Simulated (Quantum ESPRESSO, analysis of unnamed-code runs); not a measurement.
# Exciting N_C-V_Si (Si site 2) axial (−1) in SiC (P6_3mc) with typed occupations (Quantum ESPRESSO), part 2 of 2

What does it cost to excite N_C-V_Si (Si site 2) axial (−1) in SiC (P6_3mc), and how much of it does the lattice take up? Model: a cell of 96 host atoms with 1 site emptied and 1 N put on a site of the host.

Quantum ESPRESSO 7.5; Quantum ESPRESSO plane-wave DFT, LDA, GBRV 1.5 LDA potentials; Delta-SCF excited state of a defect supercell.

So far: Starting point; Relaxation of the ground state.

## (3) Relaxation with one electron moved

Level of this step: Quantum ESPRESSO plane-wave DFT, LDA, GBRV 1.5 LDA potentials; Delta-SCF by typed occupations, relaxation of all atoms (Quantum ESPRESSO).

With occupations typed band by band, the forces are those of the excited state. The program orders bands by energy in each iteration, so the occupations follow the order, not the orbital.

One spin-down electron is taken from band 190 and put into bands 191 to 192, in equal parts; the levels lie 1.03 eV apart.

The input, pw.in:

```
&CONTROL
  calculation = 'relax'
  prefix = 'pwscf'
  outdir = './tmp'
  pseudo_dir = './pseudo'
  tprnfor = .true.
  disk_io = 'low'
  nstep = 90
  forc_conv_thr = 0.00047
  etot_conv_thr = 0.0001
/
&SYSTEM
  ibrav = 0
  nat = 95
  ntyp = 3
  ecutwfc = 45
  ecutrho = 360
  nbnd = 200
  occupations = 'from_input'
  nspin = 2
  starting_magnetization(1) = 0.125
  starting_magnetization(2) = 0.125
  starting_magnetization(3) = 0.1
  tot_charge = -1
  nosym = .true.
/
&ELECTRONS
  conv_thr = 1d-07
  electron_maxstep = 140
  mixing_beta = 0.25
  startingpot = 'file'
  startingwfc = 'file'
/
&IONS
  ion_dynamics = 'bfgs'
/
ATOMIC_SPECIES
Si    28.0850 si_lda_v1.uspp.F.UPF
C     12.0110 c_lda_v1.2.uspp.F.UPF
N     14.0070 n_lda_v1.2.uspp.F.UPF
CELL_PARAMETERS angstrom
   9.1737400652    5.2964611638    0.0000000000
  -9.1737400652    5.2964611638    0.0000000000
   0.0000000000    0.0000000000   10.0106189376
ATOMIC_POSITIONS crystal
Si    -0.0006743263   -0.0005698297    0.5003952074
Si     0.1670914025    0.3336740373    0.5004864605
[... 28 atom lines left out ...]
Si    -0.0036767372    0.6645732391    0.7490500154
[... 25 atom lines left out ...]
Si     0.8318269440    0.3355781077    0.7491565153
[... 7 atom lines left out ...]
C      0.6663225672    0.3214322923    0.6814498741
[... 21 atom lines left out ...]
C      0.4878724545    0.5000536613    0.6814042746
[... 1 atom line left out ...]
C      0.8450554579    0.6788306780    0.6812956548
[... 4 atom lines left out ...]
N      0.6662028818    0.5000066083    0.9611557509
C      0.8309251158    0.8303640253    0.9378431165
K_POINTS gamma
OCCUPATIONS
1 1 1 1 1 1 1 1 1 1
1 1 1 1 1 1 1 1 1 1
1 1 1 1 1 1 1 1 1 1
1 1 1 1 1 1 1 1 1 1
1 1 1 1 1 1 1 1 1 1
1 1 1 1 1 1 1 1 1 1
1 1 1 1 1 1 1 1 1 1
1 1 1 1 1 1 1 1 1 1
1 1 1 1 1 1 1 1 1 1
1 1 1 1 1 1 1 1 1 1
1 1 1 1 1 1 1 1 1 1
1 1 1 1 1 1 1 1 1 1
1 1 1 1 1 1 1 1 1 1
1 1 1 1 1 1 1 1 1 1
1 1 1 1 1 1 1 1 1 1
1 1 1 1 1 1 1 1 1 1
1 1 1 1 1 1 1 1 1 1
1 1 1 1 1 1 1 1 1 1
1 1 1 1 1 1 1 1 1 1
1 1 0 0 0 0 0 0 0 0

1 1 1 1 1 1 1 1 1 1
1 1 1 1 1 1 1 1 1 1
1 1 1 1 1 1 1 1 1 1
1 1 1 1 1 1 1 1 1 1
1 1 1 1 1 1 1 1 1 1
1 1 1 1 1 1 1 1 1 1
1 1 1 1 1 1 1 1 1 1
1 1 1 1 1 1 1 1 1 1
1 1 1 1 1 1 1 1 1 1
1 1 1 1 1 1 1 1 1 1
1 1 1 1 1 1 1 1 1 1
1 1 1 1 1 1 1 1 1 1
1 1 1 1 1 1 1 1 1 1
1 1 1 1 1 1 1 1 1 1
1 1 1 1 1 1 1 1 1 1
1 1 1 1 1 1 1 1 1 1
1 1 1 1 1 1 1 1 1 1
1 1 1 1 1 1 1 1 1 1
1 1 1 1 1 1 1 1 1 0
0.5 0.5 0 0 0 0 0 0 0 0
```

Launch:

```sh
$ OMP_NUM_THREADS=1 mpirun -n 4 pw.x -in pw.in > pw.out
```

The log of the run:

```text
[shortened: banners, details of potentials and solvers, and blank lines are left out]
[banner, memory and clock lines left out]
     gamma-point specific algorithms are used
     one sub-group per band group will be used
     bravais-lattice index     =            0
     lattice parameter (alat)  =      20.0177  a.u.
     unit-cell volume          =    6564.7735 (a.u.)^3
     number of atoms/cell      =           95
     number of atomic types    =            3
     number of electrons       =       382.00
     number of Kohn-Sham states=          200
     kinetic-energy cutoff     =      45.0000  Ry
     charge density cutoff     =     360.0000  Ry
     scf convergence threshold =      1.0E-07
     mixing beta               =       0.2500
     number of iterations used =            8  plain     mixing
     energy convergence thresh.=      1.0E-04
     force convergence thresh. =      4.7E-04
     Exchange-correlation= SLA  PZ   NOGX NOGC
                           (   1   1   0   0   0   0   0)
     nstep                     =           90
     crystal axes: (cart. coord. in units of alat)
               a(1) = (   0.866025   0.500000   0.000000 )
               a(2) = (  -0.866025   0.500000   0.000000 )
               a(3) = (   0.000000   0.000000   0.945029 )
     PseudoPot. # 1 for Si read from file:
     si_lda_v1.uspp.F.UPF
     Pseudo is Ultrasoft + core correction, Zval =  4.0
[...]
PseudoPot. # 2 for C  read from file:
     c_lda_v1.2.uspp.F.UPF
     Pseudo is Ultrasoft + core correction, Zval =  4.0
     PseudoPot. # 3 for N  read from file:
     n_lda_v1.2.uspp.F.UPF
     Pseudo is Ultrasoft + core correction, Zval =  5.0
     atomic species   valence    mass     pseudopotential
     Si                4.00    28.08500     Si( 1.00)
     C                 4.00    12.01100     C ( 1.00)
     N                 5.00    14.00700     N ( 1.00)
     Starting magnetic structure
     atomic species   magnetization
     Si              0.125
     C               0.125
     N               0.100
     No symmetry found
     site n.     atom                  positions (alat units)
         1        Si     tau(   1) = (  -0.0000905  -0.0006221   0.4728880  )
[...]
number of k points=     1
                       cart. coord. in units 2pi/alat
        k(    1) = (   0.0000000   0.0000000   0.0000000), wk =   1.0000000
     Dense  grid:   378706 G-vectors     FFT dimensions: ( 125, 125, 120)
     Smooth grid:   133853 G-vectors     FFT dimensions: (  90,  90,  81)
     Occupations read from input
      Spin-up
        1.0000   1.0000   1.0000   1.0000   1.0000   1.0000   1.0000   1.0000
[...]
Spin-down
[...]
./tmp/pwscf.save/charge-density
     Self-consistent Calculation
     iteration #  1     ecut=    45.00 Ry     beta= 0.25
     total energy              =   -1015.38401916 Ry
     estimated scf accuracy    <       0.02351187 Ry
     total magnetization       =     2.00 Bohr mag/cell
[...]
iteration #  8     ecut=    45.00 Ry     beta= 0.25
[...]
k = 0.0000 0.0000 0.0000 ( 16713 PWs)   bands (ev):
    -6.6900  -6.0301  -5.0119  -4.9328  -4.8567  -4.8505  -4.8505  -4.7942
[...]
k = 0.0000 0.0000 0.0000 ( 16713 PWs)   bands (ev):
    -6.6318  -5.9981  -4.9965  -4.9110  -4.8461  -4.8402  -4.8402  -4.7683
[...]
highest occupied, lowest unoccupied level (ev):    10.1031    9.6239
!    total energy              =   -1015.39415316 Ry
     estimated scf accuracy    <          3.2E-10 Ry
[...]
total magnetization       =     2.00 Bohr mag/cell
     absolute magnetization    =     2.10 Bohr mag/cell
     convergence has been achieved in   8 iterations
     Forces acting on atoms (cartesian axes, Ry/au):
     atom    1 type  1   force =    -0.00002852    0.00020845   -0.00002409
[...]
Total force =     0.003488     Total SCF correction =     0.000020
[...]
number of scf cycles    =   8
     number of bfgs steps    =   7
     energy             old  =   -1015.3941257517 Ry
     energy             new  =   -1015.3941531589 Ry
     CASE: energy            _new < energy            _old
     new trust radius        =       0.0025192698 bohr
[...]
ATOMIC_POSITIONS (crystal)
Si              -0.0004683884       -0.0003640852        0.5007253256
[...]
Self-consistent Calculation
     iteration #  1     ecut=    45.00 Ry     beta= 0.25
     total energy              =   -1015.39416747 Ry
     estimated scf accuracy    <       0.00001074 Ry
     total magnetization       =     2.00 Bohr mag/cell
[...]
iteration #  7     ecut=    45.00 Ry     beta= 0.25
[...]
k = 0.0000 0.0000 0.0000 ( 16713 PWs)   bands (ev):
    -6.6894  -6.0299  -5.0115  -4.9328  -4.8565  -4.8507  -4.8507  -4.7947
[...]
k = 0.0000 0.0000 0.0000 ( 16713 PWs)   bands (ev):
    -6.6314  -5.9979  -4.9961  -4.9111  -4.8459  -4.8404  -4.8404  -4.7688
[...]
highest occupied, lowest unoccupied level (ev):    10.1028    9.6245
!    total energy              =   -1015.39416758 Ry
     estimated scf accuracy    <          6.6E-10 Ry
[...]
total magnetization       =     2.00 Bohr mag/cell
     absolute magnetization    =     2.10 Bohr mag/cell
     convergence has been achieved in   7 iterations
     Forces acting on atoms (cartesian axes, Ry/au):
     atom    1 type  1   force =     0.00003147    0.00014236    0.00007300
[...]
Total force =     0.002155     Total SCF correction =     0.000024
[...]
bfgs converged in   9 scf cycles and   8 bfgs steps
[...]
End of BFGS Geometry Optimization
     Final energy             =   -1015.3941675848 Ry
[...]
ATOMIC_POSITIONS (crystal)
Si              -0.0004683884       -0.0003640852        0.5007253256
```

Step by step:

| step | energy less that of the first step (eV) |
| --- | --- |
| 0 | 0.0000 |
| 1 | -0.0408 |
| 2 | -0.0509 |
| 3 | -0.0584 |
| 4 | -0.0639 |
| 5 | -0.0657 |
| 6 | -0.0664 |
| 7 | -0.0668 |
| 8 | -0.0670 |

The atoms that moved most (Å):

| atom | dx | dy | dz | length |
| --- | --- | --- | --- | --- |
| C87 | -0.036 | -0.021 | 0.007 | 0.042 |
| C65 | 0.035 | -0.020 | 0.006 | 0.040 |
| C89 | 0.000 | 0.039 | 0.008 | 0.039 |
| N94 | 0.000 | 0.000 | -0.024 | 0.024 |
| C42 | -0.019 | -0.010 | 0.001 | 0.021 |
| C17 | -0.017 | -0.011 | 0.001 | 0.021 |
| C66 | 0.018 | -0.010 | 0.000 | 0.020 |
| C41 | 0.000 | 0.020 | 0.001 | 0.020 |

From the first step to the last the energy fell by 0.067 eV, and the largest move was 0.042 Å (C87).

## (4) Single points along the line

The straight line between the two minima reduces the change of structure to one coordinate; points past both ends test how harmonic the wells are.

R(λ) = R₀ + λ (R₁ − R₀), centre of mass held: λ = 0 is the minimum of the ground state, λ = 1 that of the excited state. One of the runs, excited state at λ = 0:

Edit pw.in of step 3 so:

```diff
@@ -1,3 +1,3 @@
 &CONTROL
-  calculation = 'relax'
+  calculation = 'scf'
   prefix = 'pwscf'
@@ -7,5 +7,2 @@
   disk_io = 'low'
-  nstep = 90
-  forc_conv_thr = 0.00047
-  etot_conv_thr = 0.0001
 /
@@ -32,5 +29,2 @@
   startingwfc = 'file'
-/
-&IONS
-  ion_dynamics = 'bfgs'
 /
```

The log of the run:

```text
[shortened: banners, details of potentials and solvers, and blank lines are left out]
[banner, memory and clock lines left out]
     gamma-point specific algorithms are used
     one sub-group per band group will be used
     bravais-lattice index     =            0
     lattice parameter (alat)  =      20.0177  a.u.
     unit-cell volume          =    6564.7735 (a.u.)^3
     number of atoms/cell      =           95
     number of atomic types    =            3
     number of electrons       =       382.00
     number of Kohn-Sham states=          200
     kinetic-energy cutoff     =      45.0000  Ry
     charge density cutoff     =     360.0000  Ry
     scf convergence threshold =      1.0E-07
     mixing beta               =       0.2500
     number of iterations used =            8  plain     mixing
     Exchange-correlation= SLA  PZ   NOGX NOGC
                           (   1   1   0   0   0   0   0)
     crystal axes: (cart. coord. in units of alat)
[...]
total energy              =   -1015.31254919 Ry
     estimated scf accuracy    <       0.60924896 Ry
     total magnetization       =     2.00 Bohr mag/cell
[...]
iteration # 11     ecut=    45.00 Ry     beta= 0.25
[...]
k = 0.0000 0.0000 0.0000 ( 16713 PWs)   bands (ev):
    -6.7770  -6.0472  -5.0088  -4.9247  -4.8491  -4.8488  -4.8485  -4.8008
[...]
k = 0.0000 0.0000 0.0000 ( 16713 PWs)   bands (ev):
    -6.7183  -6.0198  -4.9955  -4.9021  -4.8403  -4.8401  -4.8388  -4.7762
[...]
highest occupied, lowest unoccupied level (ev):    10.1859    9.5956
!    total energy              =   -1015.38924557 Ry
     estimated scf accuracy    <       0.00000008 Ry
[...]
total magnetization       =     2.00 Bohr mag/cell
     absolute magnetization    =     2.10 Bohr mag/cell
     convergence has been achieved in  11 iterations
     Forces acting on atoms (cartesian axes, Ry/au):
     atom    1 type  1   force =    -0.00063896   -0.00006523    0.00380601
[...]
Total force =     0.068692     Total SCF correction =     0.000704
```

Energies over each state's relaxed minimum (eV):

| λ | Q (amu½ Å) | excited state | ground state |
| --- | --- | --- | --- |
| -0.4 | -0.182 | 0.1304 | 0.0098 |
| 0 | 0.000 | 0.0670 | 0.0000 |
| 0.5 | 0.227 | 0.0171 | 0.0151 |
| 1 | 0.454 | 0.0000 | 0.0608 |
| 1.4 | 0.636 | 0.0100 | 0.1193 |

## (5) Configuration-coordinate diagram

Each curve is fitted by a parabola E = ½ Ω² Q² through its minimum; S = relaxation energy / ħΩ.

ΔQ = 0.454 amu½ Å, ΔR = 0.112 Å, modal mass 16.6 amu.

| state | ħΩ (meV) | relaxation energy (eV) | S | largest miss (meV) |
| --- | --- | --- | --- | --- |
| excited state | 51.9 | 0.067 | 1.29 | 0.7 |
| ground state | 49.6 | 0.061 | 1.22 | 0.1 |

## (6) Results

```
relaxed excitation energy (LDA)              : 1.00 eV
vertical energy up                           : 1.06 eV
vertical energy down                         : 0.94 eV
ΔQ                                           : 0.45 amu½ Å
Huang–Rhys factor on the line (ground state) : 1.2
```

The relaxed excitation costs 1.00 eV, with vertical energies of 1.06 eV up and 0.94 eV down. From the minimum of the ground state to that of the excited state the largest moves are about 0.04 Å, by 3 C atoms, 2.0 Å from the defect's centre. The vertical energy up is 0.03 eV above the difference of the two Kohn–Sham levels. Both levels gather near the centre or stand apart from the bands in the table of levels, so this is read as a transition between defect levels. The occupation is shared over close levels; a relaxation onto one of them, such as a Jahn–Teller distortion, wasn't tried, so ΔQ and S leave it out. No dipole was computed. Other multiplets of this configuration, such as singlets, are out of reach. Limits: one start from small random displacements, which can miss a deeper distorted minimum; one cell of 95 atoms at the zone centre, images 10.0 Å apart; that one point can miss the host's band edges, so a level near an edge may be bound by the sampling alone; LDA makes the gap too small and tends to spread out bound carriers.

[Logs are printed without paths, hosts, clocks, repeated set-up lines and the standing remarks that a program may print on its own settings, such as how far it seeks lower states.]

[Hosts, paths, dates, database ids (printed as entryN), source tags and the programs' standing remarks are cut or masked in the printed files.]
